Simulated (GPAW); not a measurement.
# Work function of 1T-ZnBr2 monolayer at several levels, part 2 of 2

How far do functional and basis move the work function of 1T-ZnBr2 monolayer? Where a layer proves gapped, the work function hangs on where the smearing puts the Fermi level, and the band edges take its place.

GPAW 26.7.0; GPAW, PAW setups; layer in a repeated cell with vacuum, relaxation of atoms and in-plane cell (the session's first sound run).

So far, upper work function (eV): step 3 (the slab's potential, PBE, GPAW) 4.98; step 5 (LDA) 5.28; step 6 (GPAW, PAW setups) 5.24; step 7 (RPBE) 4.84; step 8 (revPBE) 4.86.

## Step 9: Real-space grid: mode = "fd"

A real-space grid is a second complete basis, so it checks the plane-wave result.

Contents of run.py:

```python
import json
import numpy as np
from ase import Atoms
from gpaw import GPAW

slab = Atoms(
    ['Br', 'Zn', 'Br'],
    positions=[
        [1.89863, 1.09617, 7.00000],
        [-0.00000, 0.00000, 8.48265],
        [0.00000, 2.19234, 9.96528]],
    cell=[[3.79724, 0.0, 0.0], [-1.89863, 3.28851, 0.0], [0.0, 0.0, 16.9653]],
    pbc=[True, True, False])

slab.calc = GPAW(mode='fd', h=0.18, xc='PBE', kpts={'size': (12, 12, 1), 'gamma': True},
                 occupations={'name': 'fermi-dirac', 'width': 0.05}, nbands='160%',
                 convergence={'density': 1e-05}, maxiter=200,
                 poissonsolver={'dipolelayer': 'xy'},
                 symmetry={'tolerance': 1e-3}, txt='slab.txt')
result = {}
energy = slab.get_potential_energy()
fermi = slab.calc.get_fermi_level()
v = slab.calc.get_electrostatic_potential().mean((0, 1)) - fermi
n = slab.calc.get_pseudo_density().mean((0, 1))
L = slab.cell[2, 2]
z = np.arange(len(v)) * L / len(v)
low, high = slab.positions[:, 2].min(), slab.positions[:, 2].max()
below, above = np.interp([low - 4.8, high + 4.8], z, v)
slopes = [np.interp(x, z, np.gradient(v, z)) for x in (low - 4.8, high + 4.8)]
eps = np.array([[slab.calc.get_eigenvalues(k, s) for k in range(len(slab.calc.get_ibz_k_points()))]
                for s in range(slab.calc.get_number_of_spins())]) - fermi
top, bottom = eps[eps < 0].max(), eps[eps > 0].min()
dipole = slab.get_dipole_moment()[2]
print(f'energy {energy:.4f} eV, Fermi level {fermi:.4f} eV, dipole {dipole:.5f} e A')
print(f'potential 4.8 A off the faces, from the Fermi level: lower {below:.4f} eV, upper {above:.4f} eV')
print(f'slope of the potential there: lower {slopes[0]:.5f}, upper {slopes[1]:.5f} eV/A')
print(f'nearest levels on the mesh: {top:.4f} and {bottom:.4f} eV')
print('magnetic moment', round(slab.get_magnetic_moment(), 3))
result.update(energy=energy, fermi=fermi, dipole=dipole, below=below, above=above, slopes=slopes, edges=[top, bottom],
              z=z.tolist(), v=v.tolist(), n=n.tolist(), positions=slab.positions.tolist(),
              forces=slab.get_forces(apply_constraint=False).tolist(), moments=slab.get_magnetic_moments().tolist())
json.dump(result, open('result.json', 'w'))
```

Run with:

```sh
OMP_NUM_THREADS=1 OPENBLAS_NUM_THREADS=1 python run.py
```

Elapsed: 1.7 min, on 1 thread of Intel Xeon Platinum 8375C at 2.90GHz (Ice Lake), shared host; peak memory 0.55 GiB.

This step gave:

| Property | Result |
| --- | --- |
| dipole along the normal | -2.79e-4 e·Å |
| levels nearest the Fermi level on the mesh | -2.215, 1.286 eV from the Fermi level |
| upper work function | 4.875 eV |
| lower work function | 4.872 eV |
| upper ionisation energy | 7.089 eV |

The electrostatic potential energy of an electron (without an applied field's), less the Fermi level, planar mean by z:

```csv
z (Å),"electrostatic potential energy of an electron (without an applied field's), less the Fermi level, planar mean (eV)"
0.0,4.87
0.5,4.87
1.0,4.87
1.5,4.87
2.0,4.87
2.5,4.87
3.0,4.87
3.5,4.87
4.0,4.87
4.5,4.86
5.0,4.79
5.5,4.48
6.0,2.98
6.5,-3.54
7.0,-12.7
7.5,-5.59
8.0,-3.93
8.5,-7.39
9.0,-3.67
9.5,-6.18
10.0,-12.5
10.5,-2.80
11.0,3.16
11.5,4.53
12.0,4.80
12.5,4.86
13.0,4.87
13.5,4.87
14.0,4.87
14.5,4.87
15.0,4.87
15.5,4.87
16.0,4.87
16.5,4.87
```

The highest filled level lies 2.21 eV under the Fermi level, so the ionisation energy from the upper face is 4.875 + 2.21 = 7.089 eV, against 7.089 eV in the base run.

## Step 10: Atomic orbitals: mode = "lcao"

Atom-centred orbitals end a few angstrom from the surface, which tests how much the density's tail matters.

Changes to run.py since step 9:

```diff
@@ -14,4 +14,4 @@
 
-slab.calc = GPAW(mode='fd', h=0.18, xc='PBE', kpts={'size': (12, 12, 1), 'gamma': True},
-                 occupations={'name': 'fermi-dirac', 'width': 0.05}, nbands='160%',
+slab.calc = GPAW(mode='lcao', basis='dzp', h=0.18, xc='PBE', kpts={'size': (12, 12, 1), 'gamma': True},
+                 occupations={'name': 'fermi-dirac', 'width': 0.05}, nbands='120%',
                  convergence={'density': 1e-05}, maxiter=200,
```

It took 46 s on 1 thread; peak memory 0.28 GiB.

This step gave:

| Property | Result |
| --- | --- |
| levels nearest the Fermi level on the mesh | -2.613, 1.060 eV from the Fermi level |
| upper work function | 4.440 eV |
| lower work function | 4.438 eV |
| upper ionisation energy | 7.053 eV |

The highest filled level lies 2.61 eV under the Fermi level, so the ionisation energy from the upper face is 4.440 + 2.61 = 7.053 eV, against 7.089 eV in the base run.

## Step 11: All levels side by side

Times are for 1 thread of Intel Xeon Platinum 8375C at 2.90GHz (Ice Lake), shared host. The runs compared:

```csv
no.,run,upper ionisation energy (eV),time,memory (GiB)
1,pw,7.089,19 s,0.2
2,optPBE vdW,7.319,26 s,0.34
3,LDA,7.296,18 s,0.19
4,vdW DF2,7.429,27 s,0.34
5,RPBE,7.024,19 s,0.2
6,revPBE,7.014,19 s,0.2
7,fd,7.089,1.7 min,0.55
8,lcao,7.053,46 s,0.28
```

## Step 12: Side by side

Results and costs are gathered.

This step: comparison of work functions, dipole and cost (GPAW 26.7.0).

Ladder, by row:

```csv
step,code,"work function, upper (eV)","work function, lower (eV)",dipole (e Å),wall time (s),peak memory (GiB),threads
pw,GPAW,4.984,4.982,-3.05e-4,18.83,0.2,1
optPBE-vdW,GPAW,5.11,5.108,-3.05e-4,25.76,0.34,1
LDA,GPAW,5.283,5.28,-3.05e-4,17.66,0.19,1
vdW-DF2,GPAW,5.241,5.238,-3.05e-4,26.75,0.34,1
RPBE,GPAW,4.839,4.836,-3.05e-4,18.62,0.2,1
revPBE,GPAW,4.859,4.857,-3.05e-4,18.92,0.2,1
fd,GPAW,4.875,4.872,-2.79e-4,103.6,0.55,1
lcao,GPAW,4.44,4.438,-2.79e-4,45.87,0.28,1
```

## Step 13: Summary of results

```yaml
work_function_both_faces_fermi_level_placed_in_the_gap_by_the_smearing: 4.98 eV
ionisation_energy_from_the_upper_face_highest_filled_level_on_the_mesh: 7.09 eV
electron_affinity_from_the_upper_face_lowest_empty_kohn_sham_level_on_the_mesh: 3.59 eV
dipole_along_the_normal: -3.1e-4 e Å, near the numerical noise
```

In words: With plane waves and PBE the ionisation energy from the upper face is 7.09 eV and the Kohn-Sham electron affinity 3.59 eV. The levels nearest the Fermi level on the mesh lie 3.50 eV apart, so the slab is gapped there: the smearing puts the Fermi level inside the gap, and from either face the ionisation energy is the work function plus 2.1 eV. Both are Kohn-Sham levels on the mesh, and semilocal gaps are too small, so the affinity tends to come out too large and the ionisation energy too small. Work functions of a gapped slab move with the place of the Fermi level in the gap; over the runs without a planted fault the highest filled level on the mesh lies 7.01 (revPBE) to 7.43 eV (vdW-DF2) under the upper vacuum level. The starting lattice was a guess from atomic radii; the relaxation moved it by 15 %. The small printed dipole stands for a step of 4.4 meV from the lower to the upper face, and the probes find 2.3 meV; values this small are near the numerical noise of both. The layer's cell and atoms come from the relaxation; spin-orbit coupling and temperature are left out.

[Logs are printed without paths, hosts, clocks, repeated set-up lines and the standing remarks that a program may print on its own settings, such as how far it seeks lower states.]

[Hosts, paths, dates, database ids (printed as entryN), source tags and the programs' standing remarks are cut or masked in the printed files.]
